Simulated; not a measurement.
# Br on Ni(111): change of the work function, part 2 of 3

How does Br on the fcc site change the work function of Ni(111) as the layer fills?

Plane-wave DFT, PBE, built-in PAW.

So far, work function, upper face (eV): step 2 (the clean slab) 5.07.

### Step 3. The covered slab, k-mesh 6×6×1, coverage 0.25 ML

System of this step: Br/Ni(111). The cell holds 17 atoms: 16 Ni and 1 Br. Cell: a = 4.978 Å, b = 4.978 Å, c = 26.125 Å, α = 90.0°, β = 90.0°, γ = 60.0°. Vacuum lies along c.

The clean slab as it ended is repeated in the plane and the adsorbate is set on one face; the cell's size fixes the coverage, and the k-mesh shrinks with it to keep the sampling density about even. Adsorbate and upper layers relax, since the dipole depends on the height.

input.yaml

```yaml
crystal:
  lattice:
    - [4.9780317395, 0.0, 0.0]
    - [2.4890158698, 4.3111019473, 0.0]
    - [0.0, 0.0, 26.1247876544]
  atoms:
    - { symbol: Ni, position: [0.0, 0.0, 0.3445004078], spin: 0.7 }
    - { symbol: Ni, position: [0.1666666667, 0.1666666667, 0.4222913921], spin: 0.72 }
    - { symbol: Ni, position: [0.3333333333, 0.3333333333, 0.4998236711], spin: 0.72 }
    - { symbol: Ni, position: [0.0, 0.0, 0.5765775566], spin: 0.7 }
    - { symbol: Ni, position: [0.0, 0.5, 0.3445004078], spin: 0.7 }
    - { symbol: Ni, position: [0.1666666667, 0.6666666667, 0.4222913921], spin: 0.72 }
    - { symbol: Ni, position: [0.3333333333, 0.8333333333, 0.4998236711], spin: 0.72 }
    - { symbol: Ni, position: [0.0, 0.5, 0.5765775566], spin: 0.7 }
    - { symbol: Ni, position: [0.5, 0.0, 0.3445004078], spin: 0.7 }
    - { symbol: Ni, position: [0.6666666667, 0.1666666667, 0.4222913921], spin: 0.72 }
    - { symbol: Ni, position: [0.8333333333, 0.3333333333, 0.4998236711], spin: 0.72 }
    - { symbol: Ni, position: [0.5, 0.0, 0.5765775566], spin: 0.7 }
    - { symbol: Ni, position: [0.5, 0.5, 0.3445004078], spin: 0.7 }
    - { symbol: Ni, position: [0.6666666667, 0.6666666667, 0.4222913921], spin: 0.72 }
    - { symbol: Ni, position: [0.8333333333, 0.8333333333, 0.4998236711], spin: 0.72 }
    - { symbol: Ni, position: [0.5, 0.5, 0.5765775566], spin: 0.7 }
    - { symbol: Br, position: [0.1666666667, 0.1666666667, 0.6554995922] }
magnetization:
  spin_polarized: true
kpoints:
  mp_grid: { grid: [6, 6, 1] }
hamiltonian:
  xc: pbe
scf:
  occupations: { method: fermi_dirac, width: 0.1 }
  convergence: { dr2_threshold: 1.0e-08 }
efield:
  axis: 3
  dipole_correction: true
  ramp_position: 0.97
  ramp_width: 0.06
relax:
  f_tol: 0.02
  max_steps: 60
  constraints: [{ sites: [0, 1, 4, 5, 8, 9, 12, 13] }]
output:
  dos: { projected: true, e_range: [-8, 4] }
  write_potential: true
  write_density: true
  volumetric_format: npy
  elf: true
```

The run is started by

```console
$ dft run input.yaml --threads 4 --pin off --max-ram 6144MiB --backend cpu --events-out ev --progress --plain --runs-dir out
```

Numbers of over 12 decimals in the logs are rounded to 6 here.

The log of the run:

```text
[...]
Crystal: 17 atoms, lattice volume = 560.659 Å³
Basis set: ecut = 420 eV, 10941 PW (Γ), exchange–correlation on 72×72×360 points (8 copies of the dense FFT grid, shifted against one another)
Bands: 184, of which v1, the nominal top of the filled ones, is band 148 counted from 1 (147 counted from 0)
Symmetry: 6 space group operations
k-points: 7 of 36 (time reversal used)
[...]
Starting moments: Σ|m| = 11.36 μB on 16 of 17 sites
[...]
SCF iter   1: F=—  HF=-96200.196297 eV  |F-HF|=—  |Δ(HF+E_count)|=         —  Δρ=2.66e-2 (↑1.15e-2 ↓2.66e-2)  dr2=2.03e1  dr2_m=9.02e-1  M=11.889 μB ∫|m|=12.508 μB  β_m=1.00  ethr=3.10e-3  p=-0.000 e·Å  D=-3.45e-7 V/Å  ΔV_dip=0.00 eV  dr2_dipole=1.96e0  V_vac-E_F(+/−)=7.13/7.13 eV  ⟨swp⟩=9.0  Hψ=12802  notcnv=0  defer=194
[...]
SCF iter  18: F=-96215.661852 eV  HF=-96215.661852 eV  |F-HF|=1.89e-9  |Δ(HF+E_count)|=  3.64e-10  Δρ=3.89e-7 (↑2.02e-7 ↓3.89e-7)  dr2=1.60e-9  dr2_m=6.82e-11  M=10.651 μB ∫|m|=12.249 μB  ethr=1.50e-12  p=0.018 e·Å  D=5.92e-3 V/Å  ΔV_dip=-0.15 eV  dr2_dipole=1.67e-10  V_vac-E_F(+/−)=4.92/5.08 eV  ⟨swp⟩=14.7  Hψ=20367  notcnv=0
SCF 1 converged in 18 iterations: F = -96215.661852 eV  dr2 = 1.60e-9
[...]
relax step   1: F+E_penalty+E_count = -96215.66185201 eV  Δ(F+E_penalty+E_count) = +0.000e0 eV  max|allowed force component| = 5.541e-1 eV/Å  Δτ_max = 0.0000 Å  (18 SCF iters, accepted)
[...]
SCF iter  13: F=-96215.697666 eV  HF=-96215.697666 eV  |F-HF|=4.80e-10  |Δ(HF+E_count)|=   4.15e-9  Δρ=7.32e-7 (↑2.56e-7 ↓7.32e-7)  dr2=5.50e-9  dr2_m=4.70e-10  M=10.605 μB ∫|m|=12.199 μB  ethr=1.00e-12  p=0.031 e·Å  D=9.90e-3 V/Å  ΔV_dip=-0.26 eV  dr2_dipole=5.50e-10  V_vac-E_F(+/−)=4.82/5.08 eV  ⟨swp⟩=11.4  Hψ=18596  notcnv=0
SCF 2 converged in 13 iterations: F = -96215.697666 eV  dr2 = 5.50e-9
relax step   2: F+E_penalty+E_count = -96215.69766563 eV  Δ(F+E_penalty+E_count) = -3.581e-2 eV  max|allowed force component| = 3.144e-1 eV/Å  Δτ_max = 0.0443 Å  (13 SCF iters, accepted)
SCF iter   1: F=—  HF=-96215.728234 eV  |F-HF|=—  |Δ(HF+E_count)|=         —  Δρ=1.98e-3 (↑1.40e-3 ↓1.98e-3)  dr2=5.30e-2  dr2_m=5.83e-3  M=10.571 μB ∫|m|=12.161 μB  β_m=1.00  ethr=2.49e-4  p=0.031 e·Å  D=9.90e-3 V/Å  ΔV_dip=-0.26 eV  dr2_dipole=1.17e-2  V_vac-E_F(+/−)=4.80/5.06 eV  ⟨swp⟩=4.3  Hψ=6650  notcnv=0  defer=262
[...]
SCF iter  14: F=-96215.724601 eV  HF=-96215.724601 eV  |F-HF|=1.79e-9  |Δ(HF+E_count)|=   1.12e-9  Δρ=7.11e-7 (↑3.35e-7 ↓7.11e-7)  dr2=4.75e-9  dr2_m=5.59e-10  M=10.551 μB ∫|m|=12.140 μB  ethr=1.53e-12  p=0.044 e·Å  D=1.42e-2 V/Å  ΔV_dip=-0.37 eV  dr2_dipole=4.54e-10  V_vac-E_F(+/−)=4.70/5.08 eV  ⟨swp⟩=11.8  Hψ=18240  notcnv=0
SCF 3 converged in 14 iterations: F = -96215.724601 eV  dr2 = 4.75e-9
relax step   3: F+E_penalty+E_count = -96215.72460052 eV  Δ(F+E_penalty+E_count) = -2.693e-2 eV  max|allowed force component| = 3.126e-2 eV/Å  Δτ_max = 0.0469 Å  (14 SCF iters, accepted)
SCF iter   1: F=—  HF=-96215.725122 eV  |F-HF|=—  |Δ(HF+E_count)|=         —  Δρ=1.63e-4 (↑1.33e-4 ↓1.63e-4)  dr2=4.54e-4  dr2_m=2.70e-5  M=10.552 μB ∫|m|=12.141 μB  β_m=1.00  ethr=1.31e-6  p=0.044 e·Å  D=1.42e-2 V/Å  ΔV_dip=-0.37 eV  dr2_dipole=2.96e-5  V_vac-E_F(+/−)=4.71/5.08 eV  ⟨swp⟩=3.0  Hψ=4703  notcnv=0  defer=208
[...]
SCF iter  13: F=-96215.724781 eV  HF=-96215.724781 eV  |F-HF|=4.76e-9  |Δ(HF+E_count)|=   1.05e-9  Δρ=3.59e-7 (↑5.28e-8 ↓3.59e-7)  dr2=3.14e-9  dr2_m=1.36e-10  M=10.553 μB ∫|m|=12.143 μB  ethr=1.00e-12  p=0.044 e·Å  D=1.41e-2 V/Å  ΔV_dip=-0.37 eV  dr2_dipole=8.67e-10  V_vac-E_F(+/−)=4.71/5.08 eV  ⟨swp⟩=9.5  Hψ=15144  notcnv=0
SCF 4 converged in 13 iterations: F = -96215.724781 eV  dr2 = 3.14e-9
relax step   4: F+E_penalty+E_count = -96215.72478051 eV  Δ(F+E_penalty+E_count) = -1.800e-4 eV  max|allowed force component| = 9.162e-3 eV/Å  Δτ_max = 0.0038 Å  (13 SCF iters, accepted)
NSCF: frozen V_eff on 7 k-points
[...]
SCF converged after 13 iterations
Magnetization: 10.5534 μB (152.7767 up, 142.2233 down)
Absolute magnetization: 12.1549 μB (∫|ρ↑−ρ↓|, with the PAW one-centre terms)
[...]
Per-site moments (μB) at R_I (Å): [(0.697386, 1.026719), (0.711074, 1.019675), (0.722201, 1.002608), (0.669905, 1.002237), (0.697386, 1.026719), (0.713573, 1.021190), (0.722201, 1.002608), (0.669905, 1.002237), (0.697386, 1.026719), (0.713573, 1.021190), (0.722201, 1.002608), (0.669905, 1.002237), (0.701999, 1.026719), (0.713573, 1.021190), (0.609497, 1.006774), (0.727609, 1.002608), (0.048956, 1.002237)]
Free energy (F): -96215.724781 eV
[...]
Internal energy: -96214.798790 eV  (E = F + TS)
E sigma→0 (E₀):  -96215.261785 eV
Entropy (-TS):   -0.925990 eV (-54.470 meV/atom)
Fermi energy:    2.807043 eV
Dipole field:    D = 0.014138 V/Å  (p = 0.043806 e·Å, saw-weighted, corrected)
Work function:   Φ+ = 4.7073 eV   Φ− = 5.0767 eV
[...]
--- Forces (eV/Å), atoms counted from 1 ---
  atom   1  Ni    -0.00821304    -0.00474180     0.15082446
  atom   2  Ni    -0.00000000    -0.00000000    -0.16781209
  atom   3  Ni     0.00506032     0.00292158    -0.00154184
  atom   4  Ni    -0.00619901    -0.00357900    -0.00320755
  atom   5  Ni     0.00000000     0.00948360     0.15082446
  atom   6  Ni    -0.04446073     0.02566941    -0.13353962
  atom   7  Ni    -0.00000000    -0.00584316    -0.00154184
  atom   8  Ni     0.00000000     0.00715800    -0.00320755
  atom   9  Ni     0.00821304    -0.00474180     0.15082446
  atom  10  Ni    -0.00000000    -0.05133883    -0.13353962
  atom  11  Ni    -0.00506032     0.00292158    -0.00154184
  atom  12  Ni     0.00619901    -0.00357900    -0.00320755
  atom  13  Ni     0.00000000    -0.00000000     0.12426081
  atom  14  Ni     0.04446073     0.02566941    -0.13353962
  atom  15  Ni     0.00000000    -0.00000000     0.00155674
  atom  16  Ni    -0.00000000     0.00000000    -0.00479964
  atom  17  Br    -0.00000000     0.00000000     0.00916210
  max |Σ_I F_I| component: 2.57e-5 eV/Å
--- Band table (eV; the first three rows and the last of 14) ---
  k-point 0 ↑: bands = [... 144 lower, 2.2500, 2.3296, 2.3591, 2.3591, 2.4056, 2.4056, 2.4091, 2.5425, ... 32 higher]
  k-point 1 ↑: bands = [... 144 lower, 2.2102, 2.2150, 2.2408, 2.2504, 2.2782, 2.2936, 2.3019, 2.5393, ... 32 higher]
  k-point 2 ↑: bands = [... 144 lower, 2.1110, 2.1572, 2.1662, 2.1859, 2.1944, 2.2148, 2.2678, 2.2692, ... 32 higher]
  k-point 6 ↓: bands = [... 144 lower, 2.8011, 2.8090, 2.8097, 2.8713, 2.8716, 2.8744, 2.8951, 2.9338, ... 32 higher]
--- Relaxed structure (4 steps of the walk, 4 accepted, 0 SCFs on fresh bases) ---
  F+E_penalty+E_count = -96215.72478051 eV   max|allowed force component| = 9.162e-3 eV/Å
  atoms:
    - { symbol: Ni, position: [-1.795949010449182e-17, -1.7959490104491818e-17, 0.344500] }
    - { symbol: Ni, position: [0.166667, 0.166667, 0.422291] }
    - { symbol: Ni, position: [0.332845, 0.332845, 0.499395] }
    - { symbol: Ni, position: [-0.00243099, -0.00243099, 0.577760] }
    - { symbol: Ni, position: [0.0, 0.500000, 0.344500] }
    - { symbol: Ni, position: [0.166667, 0.666667, 0.422291] }
    - { symbol: Ni, position: [0.332845, 0.834311, 0.499395] }
    - { symbol: Ni, position: [-0.00243099, 0.504862, 0.577760] }
    - { symbol: Ni, position: [0.500000, -1.7959490104087922e-17, 0.344500] }
    - { symbol: Ni, position: [0.666667, 0.166667, 0.422291] }
    - { symbol: Ni, position: [0.834311, 0.332845, 0.499395] }
    - { symbol: Ni, position: [0.504862, -0.00243099, 0.577760] }
    - { symbol: Ni, position: [0.500000, 0.500000, 0.344500] }
    - { symbol: Ni, position: [0.666667, 0.666667, 0.422291] }
    - { symbol: Ni, position: [0.833333, 0.833333, 0.501669] }
    - { symbol: Ni, position: [0.500000, 0.500000, 0.574311] }
    - { symbol: Br, position: [0.166667, 0.166667, 0.652156] }
```

The job ended after 5.5 min (4 threads of Arm Neoverse V1, shared host; peak memory 3 GiB; 21 min of CPU time).

Step by step:

```tsv
step	energy less that of the first step (eV)	largest force component (eV/Å)
1	0.0000	0.5541
2	-0.0358	0.3144
3	-0.0627	0.0313
4	-0.0629	0.0092
```

Forces are held to the 6 operations that the run works with; a distortion that breaks them can't arise in this run.

The atoms that moved most (Å):

```tsv
atom	dx	dy	dz	length
Br17	0.000	0.000	-0.087	0.087
Ni16	0.000	0.000	-0.059	0.059
Ni15	0.000	0.000	0.048	0.048
Ni12	0.018	-0.010	0.031	0.037
Ni8	0.000	0.021	0.031	0.037
Ni4	-0.018	-0.010	0.031	0.037
Ni3	-0.004	-0.002	-0.011	0.012
Ni11	0.004	-0.002	-0.011	0.012
```

Final coordinates:

```
Ni Br
1.0
     4.97803    0.00000    0.00000
     2.48902    4.31110    0.00000
     0.00000    0.00000   26.12479
Ni Br
16 1
Direct
  0.00000 0.00000 0.34450
  0.16667 0.16667 0.42229
  0.33284 0.33284 0.49940
  0.99757 0.99757 0.57776
  0.00000 0.50000 0.34450
  0.16667 0.66667 0.42229
  0.33284 0.83431 0.49940
  0.99757 0.50486 0.57776
  0.50000 0.00000 0.34450
  0.66667 0.16667 0.42229
  0.83431 0.33284 0.49940
  0.50486 0.99757 0.57776
  0.50000 0.50000 0.34450
  0.66667 0.66667 0.42229
  0.83333 0.83333 0.50167
  0.50000 0.50000 0.57431
  0.16667 0.16667 0.65216
```

Numbers from this step:

```yaml
energy_at_zero_smearing: -96215.2618 eV
total_moment: 10.55 μB
work_function_upper_face: 4.707 eV
work_function_lower_face: 5.077 eV
dipole_along_the_normal: 0.04381 e·Å
step_between_the_vacuum_levels: -0.3694 eV
```

Running mean over 2.032 Å of the planar mean; the ramp of the sawtooth is left out. The electron's electrostatic potential energy less the Fermi level by z:

z (Å), electron's electrostatic potential energy less the Fermi level (eV) and a bar from the least value:
```
      3.5        5.1 ##############################
      4.0        5.1 ##############################
      4.5        5.1 ##############################
      5.0        5.1 ##############################
      5.5        5.1 ##############################
      6.0        5.0 ##############################
      6.5        4.9 ##############################
      7.0        4.4 #############################
      7.5        2.2 #########################
      8.0       -3.2 ##############
      8.5       -8.4 ####
      9.0      -10.1 #
      9.5      -10.3 #
     10.0      -10.3 #
     10.5      -10.3 
     11.0      -10.4 
     11.5      -10.4 
     12.0      -10.4 
     12.5      -10.4 
     13.0      -10.4 
     13.5      -10.5 
     14.0      -10.6 
     14.5      -10.5 
     15.0      -10.4 
     15.5       -9.7 ##
     16.0       -6.6 ########
     16.5       -2.7 ###############
     17.0       -0.7 ###################
     17.5        0.3 #####################
     18.0        2.0 ########################
     18.5        3.8 ###########################
     19.0        4.5 #############################
     19.5        4.7 #############################
     20.0        4.7 #############################
     20.5        4.7 #############################
     21.0        4.7 #############################
     21.5        4.7 #############################
     22.0        4.7 #############################
     22.5        4.7 #############################
     23.0        4.7 #############################
```

The density of states has structure finer than the step of the table below, so its rows give means over 0.25 eV, whole bins alone (the curve runs from -8 to 1.98 eV). Peaks (eV: height): total -2.080: 68.9, -1.680: 57.3, -1.620: 75.3, -1.350: 59.5, -0.960: 64.4, -0.810: 74.9, -0.690: 76.2; up -2.740: 30.5, -2.230: 40.6, -2.080: 41.9, -1.620: 39.0, -1.020: 35.8, -0.810: 47.7, -0.660: 49.0; down -1.620: 36.2, -1.530: 36.2, -0.960: 43.9, -0.690: 34.2, -0.030: 34.8, 0.090: 42.4, 0.240: 35.2.

Density of states against energy, zero at the Fermi level; means over each step; values in states/eV a cell:

```tsv
energy (eV)	total	up	down
-7.75	0.898	0.452	0.445
-7.50	0.948	0.473	0.474
-7.25	1.87	0.900	0.974
-7.00	2.60	1.33	1.28
-6.75	1.88	0.950	0.927
-6.50	2.27	1.16	1.11
-6.25	1.87	1.02	0.855
-6.00	4.22	2.45	1.77
-5.75	4.27	2.32	1.95
-5.50	4.10	2.02	2.08
-5.25	3.39	1.91	1.48
-5.00	9.45	5.25	4.20
-4.75	9.15	6.31	2.84
-4.50	14.5	7.63	6.87
-4.25	13.3	8.61	4.70
-4.00	21.7	13.9	7.84
-3.75	21.8	15.7	6.04
-3.50	22.7	10.8	11.9
-3.25	29.2	16.3	12.9
-3.00	25.9	12.7	13.3
-2.75	30.6	17.3	13.3
-2.50	33.0	19.4	13.6
-2.25	42.9	31.1	11.8
-2.00	42.5	22.6	19.8
-1.75	41.7	18.3	23.3
-1.50	50.4	22.3	28.2
-1.25	42.6	23.4	19.2
-1.00	47.9	25.6	22.2
-0.75	58.0	38.6	19.4
-0.50	36.1	15.0	21.1
-0.25	25.0	3.29	21.7
0.00	29.2	2.89	26.3
0.25	26.6	2.66	23.9
0.50	7.37	2.76	4.61
0.75	6.81	2.91	3.89
1.00	6.22	3.02	3.19
1.25	4.42	0.764	3.66
1.50	5.82	3.56	2.26
1.75	5.38	2.95	2.42
```

Projected DOS per atom over height of the atomic layer and energy from the Fermi level. Layers: Ni4 Ni4 Ni4 Ni4 Br from below.

Ten even steps from '_' (0.02 states/eV) to '@' (3.36 states/eV), each cell a mean:
```
__________
__________
..________
::::::::__
++++====__
%%****%%..
@@####@@..
@@####%%__
%%****%%__
######**__
==++++==__
--==++--::
::====----
..----..==
....::..%%
__......--
________--
________..
__________
__________
__________
__________
```
Columns: height of the atomic layer (Å) from 9 to 17.0; rows upwards: energy from the Fermi level (eV) from -7.96 to 1.95.

Projected DOS per atom, spin up over height of the atomic layer and energy from the Fermi level. Layers: Ni4 Ni4 Ni4 Ni4 Br from below.

Values in states/eV, 22 rows by 5 columns, each cell a mean:
```
0.15 0.11 0.10 0.14 0.07
0.08 0.07 0.06 0.08 0.04
0.15 0.16 0.16 0.15 0.10
0.18 0.12 0.13 0.16 0.11
0.17 0.17 0.17 0.16 0.12
1.15 1.17 1.16 1.22 0.33
2.07 1.61 1.48 1.87 0.21
1.50 1.15 1.21 1.37 0.18
1.63 0.95 0.91 1.37 0.17
1.78 1.57 1.58 1.62 0.15
0.90 1.12 1.16 0.97 0.13
0.76 0.80 0.79 0.72 0.28
0.61 1.02 1.11 0.77 0.72
0.39 0.84 0.74 0.38 0.67
0.22 0.47 0.48 0.38 1.39
0.15 0.22 0.25 0.22 0.62
0.07 0.08 0.09 0.11 0.54
0.07 0.11 0.13 0.11 0.31
0.04 0.07 0.05 0.07 0.14
0.04 0.08 0.08 0.06 0.08
0.03 0.06 0.06 0.04 0.03
0.01 0.04 0.05 0.01 0.01
```
Columns: height of the atomic layer (Å) from 9 to 17.0; rows upwards: energy from the Fermi level (eV) from -7.96 to 1.95.

Projected DOS per atom, spin down over height of the atomic layer and energy from the Fermi level. Layers: Ni4 Ni4 Ni4 Ni4 Br from below.

Ten even steps from '0' (0.01 states/eV) to '9' (1.86 states/eV), each cell a mean:
```
00000
00000
10000
34440
98771
86580
65560
96780
76670
34430
34330
24532
12213
12214
01117
00003
00002
00001
00000
00000
00000
00000
```
Columns: height of the atomic layer (Å) from 9 to 17.0; rows upwards: energy from the Fermi level (eV) from -7.96 to 1.95.

Site moment by atom:

```tsv
atom	site moment (μB)
Ni1	0.697
Ni2	0.711
Ni3	0.722
Ni4	0.670
Ni5	0.697
Ni6	0.714
Ni7	0.722
Ni8	0.670
Ni9	0.697
Ni10	0.714
Ni11	0.722
Ni12	0.670
Ni13	0.702
Ni14	0.714
Ni15	0.609
Ni16	0.728
Br17	0.049
```

Spin density in the ca plane at fractional y = 0.167, with atoms of Ni and Br within 0.2 Å of it.

Ten even steps from '0' (0.0 e/Å³) to '9' (2.1 e/Å³), each cell a mean:
```
00000000000000000000000000000000000000000000
00000000000000000000000000000000000000000000
00000000100000000000000000000000000000000000
00000002740000000000000000000000000000000000
00000002850000000000000000000000000000000000
00000000110000000000000000000000000000000000
00000000000000000000000000000000000000000000
00000000000000000000000000000000000000000000
00000000000000000000000000000000000000000000
00000001320000000000000000000000000000000000
00000003960000000000000000000000000000000000
00000001420000000000000000000000000000000000
00000000000000000000000000000000000000000000
```
Columns run along c (16.0 Å, from fractional 0.31 to 0.92 of the cell), rows up along a (5.0 Å). Atoms in or near the plane, at fractional coordinates: Ni at (0.42, 0.17), Ni at (0.42, 0.67), Br at (0.65, 0.17).

ELF of down spins in the ca plane at fractional y = 0.167, with atoms of Ni and Br within 0.2 Å of it. It is the smooth field of the valence electrons, not physical close to the nuclei.

Ten even steps from '0' (0.00) to '9' (0.88), each cell a mean:
```
11222232223222212222212589886310000000000000
12222222222222212222221245543100000000000000
22222322332222222222222111110000000000000000
33333324652233322233333100000000000000000000
33333224652233322233333100000000000000000000
22222322332232222222222111100000000000000000
22222222222222212222221234442100000000000000
11222232223222212222212578875310000000000000
22222222222322222222214899997420000000000000
33223323442232222222237843798631000000000000
34444224762233332233237600399631000000000000
33323323542233222222237832698631000000000000
22222222222322212222115899998520000000000000
```
Columns run along c (16.0 Å, from fractional 0.31 to 0.92 of the cell), rows up along a (5.0 Å). Atoms in or near the plane, at fractional coordinates: Ni at (0.42, 0.17), Ni at (0.42, 0.67), Br at (0.65, 0.17).

Valence density in the ca plane at fractional y = 0.167, with atoms of Ni and Br within 0.2 Å of it. It is the smooth field of the valence electrons, not physical close to the nuclei.

Ten steps, logarithmic in the rise over the least value, from '0' (0 e/Å³) to '9' (42 e/Å³), each cell a mean:
```
01332111111112321123211111100000000000000000
01221111111112321112210000000000000000000000
01111113542111111011110000000000000000000000
00111126984111100001100000000000000000000000
00111127984111100001100000000000000000000000
01111114652111110011110000000000000000000000
01221111211112211112210000000000000000000000
01332111111113321123211111100000000000000000
01221112321112211112111122210000000000000000
00111125763111110011111222220000000000000000
00111137984111100000112211221000000000000000
00111126873111110001111222221000000000000000
01121112331111211111111222210000000000000000
```
Columns run along c (16.0 Å, from fractional 0.31 to 0.92 of the cell), rows up along a (5.0 Å). Atoms in or near the plane, at fractional coordinates: Ni at (0.42, 0.17), Ni at (0.42, 0.67), Br at (0.65, 0.17).

The relaxation took 4 steps and lowered the energy by 0.063 eV; the largest force on the free atoms ends at 0.0092 eV/Å.

By hand: a sheet of dipoles makes a step −p/(ε₀A) in the electron's potential. With e/ε₀ = 180.95 V·Å, p = 0.04381 e·Å and A = 21.46 Å², that is −180.95 × (0.04381) / 21.46 = -0.369 eV, and the two vacuum levels of the run differ by -0.369 eV.

The covered face has 4.71 eV, -0.36 eV against the clean one; the bare back face has moved by -0.01 eV, a measure of how thin the slab is.

[end of part 2 of 3]

[Logs are printed without paths, hosts, clocks, repeated set-up lines and the standing remarks that a program may print on its own settings, such as how far it seeks lower states.]

[Hosts, paths, dates, database ids (printed as entryN), source tags and the programs' standing remarks are cut or masked in the printed files.]

[Maps of the electrostatic potential energy from the program leave out the sawtooth potential of an applied field or a dipole correction, so their vacuum need not be flat; planar profiles and work functions include it.]
